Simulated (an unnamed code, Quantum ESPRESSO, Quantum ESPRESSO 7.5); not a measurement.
# Work function of W(110), 5 layers, one monolayer of Br on hollow sites

Aim: the work function of each face of W(110), 5 layers, one monolayer of Br on hollow sites, and how it moves with functional, pseudopotentials and boundary condition.

Calculated with Quantum ESPRESSO 7.5; plane-wave DFT, PBE, GBRV ultrasoft pseudopotentials (geometry and cross-check by the unnamed code with PAW datasets; geometry under PBE).

Most raw output is cut from this account.

### Step 1. The starting structure

The cell holds 6 atoms: 5 W and 1 Br. Its edges and angles: a = 2.737 Å, b = 2.737 Å, c = 27.938 Å, α = 90.0°, β = 90.0°, γ = 70.5°. It derives from W. Vacuum lies along c.

This run has no spin polarisation although its electron count is odd. A spin-polarised state was not tried and may lie lower.

### Step 2. Geometry from the unnamed code

A relaxation in the unnamed code fixes the structure of this slab for the runs on it.

Contents of input.yaml:

```yaml
crystal:
  lattice:
    - [2.2344574285, -1.58, 0.0]
    - [2.2344574285, 1.58, 0.0]
    - [0.0, 0.0, 27.9378297142]
  atoms:
    - { symbol: W, position: [0.0, 0.0, 0.2970882164] }
    - { symbol: W, position: [0.5, 0.5, 0.3770678516] }
    - { symbol: W, position: [0.0, 0.0, 0.4570474868] }
    - { symbol: W, position: [0.5, 0.5, 0.537027122] }
    - { symbol: W, position: [0.0, 0.0, 0.6170067572] }
    - { symbol: Br, position: [0.34, 0.34, 0.7020403287] }
kpoints:
  mp_grid: { grid: [10, 10, 1] }
hamiltonian:
  xc: pbe
scf:
  occupations: { method: fermi_dirac, width: 0.1 }
  convergence: { dr2_threshold: 1.0e-08 }
efield:
  axis: 3
  dipole_correction: true
  ramp_position: 0.97
  ramp_width: 0.04
relax:
  f_tol: 0.01
  constraints: [{ sites: [0, 1, 2] }]
output:
  write_potential: true
  write_density: true
  volumetric_format: npy
```

On the command line:

```sh
$ dft run input.yaml --threads 4 --pin off --max-ram 8192MiB --backend cpu --events-out ev --progress --plain --runs-dir out
```

Elapsed: 78 s, on 4 threads of Arm Neoverse V2, shared host; peak memory 0.61 GiB; 5.1 min of CPU time.

The steps of the relaxation:

| step | energy less that of the first step (eV) | largest force component (eV/Å) |
| --- | --- | --- |
| 1 | 0.0000 | 0.5318 |
| 2 | 0.0030 | 1.0337 |
| 3 | -0.0652 | 0.1634 |
| 4 | -0.0716 | 0.0959 |
| 5 | -0.0749 | 0.0968 |
| 6 | -0.0792 | 0.1128 |
| 7 | -0.1142 | 0.2312 |
| 8 | -0.1893 | 0.3681 |
| 9 | -0.2740 | 0.3728 |
| 10 | -0.3464 | 0.2806 |
| 11 | -0.3936 | 0.1900 |
| 12 | -0.4215 | 0.1013 |
| 13 | -0.4300 | 0.0415 |
| 14 | -0.4303 | 0.0110 |
| 15 | -0.4304 | 0.0011 |

Relaxation step 2 was tried and not accepted.

Forces are held to the 2 operations that the run works with; a distortion that breaks them can't arise in this run.

The atoms that moved most (Å):

| atom | dx | dy | dz | length |
| --- | --- | --- | --- | --- |
| Br6 | -1.520 | 0.000 | 0.262 | 1.542 |
| W4 | 0.000 | 0.000 | 0.030 | 0.030 |
| W5 | 0.000 | 0.000 | 0.022 | 0.022 |

The relaxed structure:

```xyz
6
Lattice="2.2345 -1.5800 0.0000 2.2345 1.5800 0.0000 0.0000 0.0000 27.9378" Properties=species:S:1:pos:R:3
W     0.0000    0.0000    8.3000
W     2.2345    0.0000   10.5345
W     0.0000    0.0000   12.7689
W     2.2343    0.0000   15.0336
W     0.0000    0.0000   17.2599
Br   -0.0004    0.0000   19.8759
```

The relaxation lowers the energy by 72 meV an atom. Held were the atoms numbered 1, 2 and 3; the forces quoted are those on the free ones.

Read from the output:

```
free energy                     : -54704.6100 eV
energy at zero smearing         : -54704.5432 eV
smearing term TS                : 0.1337 eV
Fermi energy                    : 7.836 eV
symmetry operations             : 2
work function of the upper face : 4.012 eV
work function of the lower face : 4.925 eV
dipole along the normal         : 0.03563 e·Å
```

### Step 3. Self-consistent run

A dipole correction (tefield, dipfield, eamp = 0) lets each face keep its own vacuum level; its ramp sits in the vacuum at emaxpos, and symmetry is switched off.

Level of this step: plane-wave DFT, PBE, GBRV ultrasoft pseudopotentials (Quantum ESPRESSO 7.5).

Contents of scf.in:

```
&control
  prefix = 'scf'
  outdir = './out'
  pseudo_dir = './pseudo'
  calculation = 'scf'
  tprnfor = .true.
  tefield = .true.
  dipfield = .true.
/
&system
  ibrav = 0
  nat = 6
  ntyp = 2
  ecutwfc = 40
  ecutrho = 200
  occupations = 'smearing'
  smearing = 'mv'
  degauss = 0.02
  edir = 3
  emaxpos = 0.97
  eopreg = 0.04
  eamp = 0.0
/
&electrons
  conv_thr = 1e-07
  mixing_beta = 0.4
  electron_maxstep = 120
  mixing_mode = 'local-TF'
/
ATOMIC_SPECIES
  W   183.8400  w_pbe_v1.2.uspp.F.UPF
  Br  79.9040  br_pbe_v1.4.uspp.F.UPF
CELL_PARAMETERS angstrom
  2.23445742850000 -1.58000000000000 0.00000000000000
  2.23445742850000 1.58000000000000 0.00000000000000
  0.00000000000000 0.00000000000000 27.93782971420000
ATOMIC_POSITIONS crystal
  W   0.000000000000 0.000000000000 0.297088216400
  W   0.500000000000 0.500000000000 0.377067851600
  W   0.000000000000 0.000000000000 0.457047486800
  W   0.499960624368 0.499960624368 0.538110831338
  W   -0.000006592212 -0.000006592212 0.617796913157
  Br  -0.000079499866 -0.000079499866 0.711431797149
K_POINTS automatic
  10 10 1 0 0 0
```

On the command line:

```sh
$ OMP_NUM_THREADS=1 mpirun -n 4 pw.x -nk 4 -in scf.in > scf.out
```

Numbers from this step:

| Property | Result |
| --- | --- |
| free energy | -11460.4855 eV |
| Fermi energy | 7.859 eV |
| dipole along the normal | 0.03654 e·Å |

The run needed 30 iterations to bring the estimated error under 1e-07 Ry; the largest force on any atom, held or free, is 0.65 eV/Å.

### Step 4. Electrostatic potential

The vacuum level is read from the electrostatic potential (plot_num = 11), averaged over planes.

Contents of pot.in:

```
&inputpp
  prefix = 'scf'
  outdir = './out'
  filplot = 'pot.dat'
  plot_num = 11
/
```

On the command line:

```sh
$ OMP_NUM_THREADS=1 mpirun -n 4 pp.x -in pot.in > pot.out
```

Numbers from this step:

| Property | Result |
| --- | --- |
| work function of the upper face | 4.005 eV |
| slope of the potential above | 9.70e-5 eV/Å |
| upper vacuum line continued to the top atoms, over the Fermi level | 4.005 eV |
| work function of the lower face | 4.941 eV |
| slope of the potential below | -4.20e-4 eV/Å |
| lower vacuum line continued to the bottom atoms, over the Fermi level | 4.939 eV |

The potential energy, planar mean oscillates, so the rows of the table below give means over windows of 1 Å about each position, cut where the curve ends. Its maxima inside the range that stand out by 2 % of the span (Å: eV): 9.4: -2.80, 11.6: -2.99, 13.9: -2.73, 16.2: -2.91, 18.6: 0.988, 19.9: 9.35. Its minima: 8.3: -15.3, 10.6: -15.8, 12.8: -15.8, 15.0: -15.8, 17.2: -15.2, 19.3: -6.01, 20.5: -5.45.

Electrostatic potential energy of an electron, with the sawtooth; zero at the Fermi level. Potential energy, planar mean against z; means over each step:

z (Å), potential energy, planar mean (eV) and a bar from the least value:
```
        0        4.9 ##############################
        1        4.9 ##############################
        2        4.9 ##############################
        3        4.9 ##############################
        4        4.9 ##############################
        5        4.9 ##############################
        6        4.6 #############################
        7        1.0 ########################
        8      -12.2 ###
        9       -7.8 ##########
       10      -10.1 ######
       11      -11.0 #####
       12       -7.4 ###########
       13      -13.3 #
       14       -5.2 ##############
       15      -14.1 
       16       -5.7 #############
       17      -12.6 ##
       18       -6.5 ############
       19       -1.6 ####################
       20        2.6 ##########################
       21        1.0 ########################
       22        3.9 ############################
       23        4.0 #############################
       24        4.0 #############################
       25        4.0 #############################
       26        4.0 #############################
       27        4.1 #############################
```

Electrostatic potential energy in the ca plane at fractional y = 0.000, with atoms of W and Br within 0.2 Å of it. With pseudopotentials it is smooth inside the atoms' cores, unlike the true potential.

Ten even steps from '0' (-38 eV) to '9' (4 eV), each cell a mean:
```
88862000378888884100147659965899999999999999
88874212578888886311368854447999999999999999
88887555788888888655689986678999999999999999
78898778898878899877899998899999999999999999
78888767898888898766789987789999999999999999
88885323688888887433478863358999999999999999
88863000378888885100258748856899999999999999
89862000268989874000147669985899999999999999
```
Columns run along c (16.0 Å, from fractional 0.38 to 0.95 of the cell; values clipped at the 3rd and 97th percentile), rows up along a (2.7 Å). Atoms in or near the plane, at fractional coordinates: W at (0.46, 0.00), W at (0.62, 0.00), Br at (0.71, 0.00).

The vacuum is flat to 0.4 meV/Å, so its level is well defined. Inside the slab the curve depends on the local part of the pseudopotentials; only the vacuum level has a meaning of its own.

### Step 5. Planar and running averages

average.x takes the planar mean and smooths it over a window of one repeat.

Contents of avg.in:

```
1
pot.dat
1.0
500
3
4.2225125771
```

On the command line:

```sh
$ OMP_NUM_THREADS=1 average.x < avg.in > avg.out
```

This step gave:

* average.x's running mean inside the slab, on the run's own zero: -1.958 eV
* mean potential by an exact Fourier window inside the slab, on the run's own zero: -1.958 eV

The potential energy (planar mean) oscillates, so the rows of the table below give means over windows of 1 Å about each position, cut where the curve ends. Its maxima inside the range that stand out by 2 % of the span (Å: eV): 9.4: -2.82, 11.7: -3.01, 13.9: -2.66, 16.1: -2.88, 18.7: 1.03, 19.9: 9.42. Its minima: 8.3: -15.3, 10.6: -15.9, 12.8: -15.8, 15.0: -15.8, 17.3: -15.2, 19.3: -5.98, 20.5: -5.73.

Electrostatic potential energy of an electron, with the sawtooth; zero at the Fermi level; window 2.2345 Å. The potential energy by z; means over each step:

| z (Å) | planar mean (eV) | running mean (eV) |
| --- | --- | --- |
| 0 | 4.87 | 4.70 |
| 1 | 4.94 | 4.90 |
| 2 | 4.94 | 4.94 |
| 3 | 4.94 | 4.94 |
| 4 | 4.94 | 4.93 |
| 5 | 4.91 | 4.86 |
| 6 | 4.58 | 4.00 |
| 7 | 0.994 | -1.26 |
| 8 | -12.2 | -8.26 |
| 9 | -7.81 | -9.46 |
| 10 | -10.1 | -9.75 |
| 11 | -11.0 | -9.86 |
| 12 | -7.33 | -9.75 |
| 13 | -13.3 | -9.80 |
| 14 | -5.14 | -9.44 |
| 15 | -14.1 | -9.80 |
| 16 | -5.63 | -9.55 |
| 17 | -12.6 | -9.43 |
| 18 | -6.53 | -6.89 |
| 19 | -1.71 | -0.835 |
| 20 | 2.66 | 0.444 |
| 21 | 1.02 | 1.82 |
| 22 | 3.89 | 3.45 |
| 23 | 4.00 | 3.98 |
| 24 | 4.00 | 4.00 |
| 25 | 4.01 | 4.01 |
| 26 | 4.01 | 4.01 |
| 27 | 4.07 | 4.21 |

Where the running mean is not flat inside, average.x's window, rounded to the grid, doesn't match the spacings there.

### Step 6. Valence density

plot_num = 0 writes the valence density.

Contents of rho.in:

```
&inputpp
  prefix = 'scf'
  outdir = './out'
  filplot = 'rho.dat'
  plot_num = 0
/
```

On the command line:

```sh
$ OMP_NUM_THREADS=1 mpirun -n 4 pp.x -in rho.in > rho.out
```

Numbers from this step:

```
electrons by integration : 77.00 e
```

The valence density, planar mean oscillates, so the rows of the table below give means over windows of 1 Å about each position, cut where the curve ends. Its maxima inside the range that stand out by 2 % of the span (Å: e/Å³): 8.1: 1.41, 8.5: 1.43, 10.4: 1.41, 10.7: 1.41, 12.6: 1.42, 12.9: 1.41, 14.8: 1.41, 15.2: 1.42, 17.1: 1.42, 17.5: 1.43, 19.9: 0.612. Its minima: 8.3: 1.38, 9.4: 0.352, 10.5: 1.38, 11.6: 0.350, 12.8: 1.37, 13.9: 0.338, 15.0: 1.37, 16.2: 0.353, 17.2: 1.39, 18.5: 0.174.

Mean over planes. The valence density, planar mean by z; means over each step:

| z (Å) | valence density, planar mean (e/Å³) |
| --- | --- |
| 4 | 9.2e-5 |
| 5 | 0.00105 |
| 6 | 0.0118 |
| 7 | 0.129 |
| 8 | 1.13 |
| 9 | 0.742 |
| 10 | 0.913 |
| 11 | 0.984 |
| 12 | 0.672 |
| 13 | 1.21 |
| 14 | 0.464 |
| 15 | 1.31 |
| 16 | 0.510 |
| 17 | 1.19 |
| 18 | 0.622 |
| 19 | 0.318 |
| 20 | 0.540 |
| 21 | 0.159 |
| 22 | 0.00680 |
| 23 | 2.5e-4 |
| 24 | 1.1e-5 |

Valence density in the ca plane at fractional y = 0.000, with atoms of W and Br within 0.2 Å of it. It is the smooth field of the valence electrons, not physical close to the nuclei.

Ten steps, logarithmic in the rise over the least value, from '0' (-1.2 e/Å³) to '9' (4.9 e/Å³), each cell a mean:
```
67778999877777777999977777777666666666666666
77777999777777777899876777777666666666666666
77777777777777777777766677776666666666666666
77777777767777777777766667766666666666666666
77777777777777777777766677776666666666666666
77777888777777777788776777777666666666666666
77778999877777777999977777777666666666666666
67779909877667778978977778977766666666666666
```
Columns run along c (16.0 Å, from fractional 0.38 to 0.95 of the cell), rows up along a (2.7 Å). Atoms in or near the plane, at fractional coordinates: W at (0.46, 0.00), W at (0.62, 0.00), Br at (0.71, 0.00).

The density integrates to 77.000 electrons, as the 77 of the input ask.

### Step 7. Projected density of states

projwfc.x splits the states by atom and orbital; the spilling says how much the atomic basis misses.

Contents of pdos.in:

```
&projwfc
  prefix = 'scf'
  outdir = './out'
  filpdos = 'pdos'
  Emin = -0.141
  Emax = 11.859
  DeltaE = 0.1
  ngauss = 0
  degauss = 0.01
/
```

On the command line:

```sh
$ OMP_NUM_THREADS=1 mpirun -n 4 projwfc.x -in pdos.in > pdos.out
```

Read from the output:

* spilling of the projection: 0.0014

Projected DOS an atom over height of the atomic layer and energy from the Fermi level. Columns are the atomic layers from the bottom up.

Ten even steps from '_' (0.04 states/eV) to '@' (1.71 states/eV), each cell a mean:
```
**++++++==__
++======--..
**==++--==--
##::::::++--
**......++::
==....::##--
@@----==**::
@@**##**##..
**++####++..
########**::
##@@%%@@**--
==%%%%**====
..::::----==
++**==++++==
--++==++====
::**++++--==
..====--::==
..----::..==
__......__::
____..____==
__________==
__________..
```
Columns: height of the atomic layer (Å) from 8.3 to 19.9 (not evenly spaced); rows upwards: energy from the Fermi level (eV) from -8.00 to 1.50.

The atomic orbitals miss 0.1 % of the occupied states; for empty states the projections can miss much more.

### Step 8. SCF with pw.x: open boundaries by the effective screening medium

The effective screening medium with bc1 puts vacuum on both sides and removes the images along the normal. The slab must sit about z = 0, symmetry is kept, and the .esm1 file holds the planar potential.

Contents of esm.in:

```
&control
  prefix = 'esm'
  outdir = './out'
  pseudo_dir = './pseudo'
  calculation = 'scf'
  tprnfor = .true.
/
&system
  ibrav = 0
  nat = 6
  ntyp = 2
  ecutwfc = 40
  ecutrho = 200
  occupations = 'smearing'
  smearing = 'mv'
  degauss = 0.02
  assume_isolated = 'esm'
  esm_bc = 'bc1'
/
&electrons
  conv_thr = 1e-07
  mixing_beta = 0.4
  electron_maxstep = 120
  mixing_mode = 'local-TF'
/
ATOMIC_SPECIES
  W   183.8400  w_pbe_v1.2.uspp.F.UPF
  Br  79.9040  br_pbe_v1.4.uspp.F.UPF
CELL_PARAMETERS angstrom
  2.23445742850000 -1.58000000000000 0.00000000000000
  2.23445742850000 1.58000000000000 0.00000000000000
  0.00000000000000 0.00000000000000 27.93782971420000
ATOMIC_POSITIONS crystal
  W   0.000000000000 0.000000000000 -0.207171790374
  W   0.500000000000 0.500000000000 -0.127192155174
  W   0.000000000000 0.000000000000 -0.047212519974
  W   0.499960624368 0.499960624368 0.033850824564
  W   -0.000006592212 -0.000006592212 0.113536906383
  Br  -0.000079499866 -0.000079499866 0.207171790374
K_POINTS automatic
  10 10 1 0 0 0
```

On the command line:

```sh
$ OMP_NUM_THREADS=1 mpirun -n 4 pw.x -nk 4 -in esm.in > esm.out
```

Numbers from this step:

- free energy: -11460.4853 eV
- Fermi energy: -4.471 eV
- vacuum line at the lower end of the cell, over the Fermi level: 4.936 eV
- vacuum line at the upper end of the cell, over the Fermi level: 4.005 eV

The potential energy, planar mean oscillates, so the rows of the table below give means over windows of 2.22 Å about each position, cut where the curve ends. Its maxima inside the range that stand out by 2 % of the span (Å: eV): -4.7: -2.81, -2.4: -2.99, -0.2: -2.72, 2.1: -2.92, 4.5: 0.991, 5.8: 9.34. Its minima: -5.8: -15.3, -3.6: -15.8, -1.3: -15.8, 0.9: -15.8, 3.1: -15.2, 5.2: -6.01, 6.4: -5.42.

Electrostatic potential energy of an electron; zero at the Fermi level. Table of potential energy, planar mean by z; means over each step:

z (Å), potential energy, planar mean (eV) and a bar from the least value:
```
   -12.86        4.9 ##############################
   -10.64        4.9 ##############################
    -8.42        4.6 #############################
    -6.20       -8.1 ####
    -3.98       -9.8 
    -1.76       -9.8 
     0.46       -9.6 
     2.68       -9.5 #
     4.90       -0.1 ####################
     7.12        1.5 #######################
     9.34        4.0 ############################
    11.56        4.0 ############################
    13.78        4.0 ############################
```

The vacuum levels are read from the outermost 0.7 Å of the cell on either side.

The run needed 67 iterations to bring the estimated error under 1e-07 Ry; the largest force on any atom, held or free, is 0.65 eV/Å.

The upper level is 4.005 eV against 4.005 eV from the periodic run.

### Step 9. Ground state: Wu-Cohen, GBRV ultrasoft

Next, another level on the same atoms.

Level of this step: plane-wave DFT, Wu-Cohen, GBRV ultrasoft pseudopotentials made under PBE (Quantum ESPRESSO 7.5). input_dft overrides the functional of the files.

gbrv-wc.in, as its differences from the input of step 8:

```diff
@@ -1,3 +1,3 @@
 &control
-  prefix = 'esm'
+  prefix = 'gbrv-wc'
   outdir = './out'
@@ -13,2 +13,3 @@
   ecutrho = 200
+  input_dft = 'wc'
   occupations = 'smearing'
```

On the command line:

```sh
$ OMP_NUM_THREADS=1 mpirun -n 4 pw.x -nk 4 -in gbrv-wc.in > gbrv-wc.out
```

Read from the output:

* free energy: -11451.2451 eV
* Fermi energy: -4.552 eV
* vacuum line at the lower end of the cell, over the Fermi level: 5.031 eV
* vacuum line at the upper end of the cell, over the Fermi level: 4.073 eV

The potential energy, planar mean oscillates, so the rows of the table below give means over windows of 2.22 Å about each position, cut where the curve ends. Its maxima inside the range that stand out by 2 % of the span (Å: eV): -4.7: -2.67, -2.4: -2.85, -0.2: -2.58, 2.1: -2.78, 4.5: 1.16, 5.8: 9.44. Its minima: -5.8: -15.2, -3.6: -15.7, -1.3: -15.7, 0.9: -15.6, 3.1: -15.1, 5.2: -5.88, 6.4: -5.32.

Electrostatic potential energy of an electron; zero at the Fermi level. The potential energy, planar mean by z; means over each step:

| z (Å) | potential energy, planar mean (eV) |
| --- | --- |
| -12.86 | 5.03 |
| -10.64 | 5.03 |
| -8.42 | 4.69 |
| -6.20 | -7.94 |
| -3.98 | -9.64 |
| -1.76 | -9.69 |
| 0.46 | -9.48 |
| 2.68 | -9.35 |
| 4.90 | -0.00384 |
| 7.12 | 1.60 |
| 9.34 | 4.07 |
| 11.56 | 4.07 |
| 13.78 | 4.07 |

The upper face goes from 4.005 eV (PBE, GBRV) to 4.073 eV, a change of +0.068 eV.

(Continued in part 2 of 2.)

[Logs are printed without paths, hosts, clocks, repeated set-up lines and the standing remarks that a program may print on its own settings, such as how far it seeks lower states.]

[Hosts, paths, dates, database ids (printed as entryN), source tags and the programs' standing remarks are cut or masked in the printed files.]

[Maps of the electrostatic potential energy from the unnamed code leave out the sawtooth potential of an applied field or a dipole correction, so their vacuum need not be flat; planar profiles and work functions include it.]
